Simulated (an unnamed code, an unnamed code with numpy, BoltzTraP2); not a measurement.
## Cu3TeF (invented, antiperovskite type): Seebeck coefficient, 300 K against p-type doping, fitted and tested on a withheld row

System: Cu3TeF (invented, antiperovskite type), 1 F, 1 Te and 3 Cu in the cell, space group Pm-3m. Cell as run: a = 4.769, b = 4.769, c = 4.769 Å, angles 90.0, 90.0, 90.0°, 5 atoms. From the study “Band extrema and thermoelectric coefficients of Cu3TeF (invented, antiperovskite type)”.

Method: DFT PBEsol, scalar-relativistic, plane waves, PAW (unnamed code). Settings shared by all rows: cutoff 420 eV. A second conduction valley lies only 0.021 eV higher, about kT at 300 K or less and within the error of the functional, so it shares the electrons and the place of the minimum is not settled. At 300 K and 1e18 cm⁻³ the electrons give a Lorenz number of 2.45e-8 V²/K², against 1.86e-8 for one parabolic band: non-parabolic or further bands raise it, and so does an edge that the interpolation resolves poorly, so the value is rough. The order of the valleys is fragile: by their volume potentials in PBEsol the M valley drops below the Γ valley at a volume change of about -0.7 %. Semilocal functionals usually give gaps that are too small, and light masses that are too light along with them.

Boltzmann transport in rigid bands with a constant relaxation time, without phonon drag. Mean of the diagonal.

The table, with one value held back:

```csv
p-type doping (cm⁻³),"Seebeck coefficient, 300 K (μV/K)"
1.000e17,1026.9
1.000e18,828.5
3.000e18,733.9
1.000e19,?
3.000e19,535.7
1.000e20,432.5
3.000e20,339.4
1.000e21,240.5
```

**Question.** What Seebeck coefficient, 300 K should the row at p-type doping = 1.000e19 cm⁻³ hold? Fit a suitable law to the other rows.

**Law.** For a non-degenerate semiconductor the Seebeck coefficient moves by (k/e) ln 10 = 198 μV/K for each decade of carriers, a straight line in log10 n. Only rows with |S| over 200 μV/K (a picked bound, near the onset of degeneracy) and past any maximum of |S| are used. In symbols, S = c0 + c1 log10 n, with Seebeck coefficient, 300 K in μV/K.

**Fit.** Least squares on 7 rows: the means are 19.2044 for log10 n and 591.057 for the value; the sums about the means are Sxx = 12.39 and Sxy = -2441.61. So c1 = Sxy/Sxx = -197.062 and c0 = 591.057 − c1 × 19.2044 = 4375.52.

```csv
p-type doping (cm⁻³),log10 n,computed,fit,computed − fit
1.000e17,17,1026.9,1025.47,1.43
1.000e18,18,828.5,828.40,0.10
3.000e18,18.477,733.9,734.41,-0.51
3.000e19,19.477,535.7,537.34,-1.64
1.000e20,20,432.5,434.28,-1.78
3.000e20,20.477,339.4,340.28,-0.88
1.000e21,21,240.5,237.22,3.28
```

The slope is -197 μV/K a decade, 99 % of the non-degenerate 198.

**Prediction.** At p-type doping = 1.000e19 cm⁻³, log10 n = 19, so the law predicts 631.34 μV/K. The computed value is 630.2 μV/K, 1.14 below the prediction (0.2 % of it). The row lies between fitted rows, so this is an interpolation. The miss is smaller than the rms residual of the fit, 1.68.

Wall times in the study that this comes from, which may hold more runs than are used here (unnamed code, PBEsol, Cu3TeF, 5 atoms, cutoff 420 eV), all on 4 threads of Intel Xeon Platinum 8488C (Sapphire Rapids), shared host:

| run | k-mesh | dense mesh | runs | wall time |
| --- | --- | --- | --- | --- |
| SCF | 4×4×4 | – | 1 | 1.4 s |
| cell relaxation | 6×6×6 | – | 3 | 2.6 to 26 s each |
| SCF, dense-mesh levels and bands, from a saved state | 6×6×6 | 10×10×10 | 1 | 4.1 s |
| SCF and states at listed k-points, from a saved state | 6×6×6 | – | 1 | 6.7 s |

[Launcher and loader lines and one remark on files are left out of these logs.]

[Logs are printed without paths, hosts, clocks, repeated set-up lines and the standing remarks that a program may print on its own settings, such as how far it seeks lower states.]

[Hosts, paths, dates, database ids (printed as entryN), source tags and the programs' standing remarks are cut or masked in the printed files.]
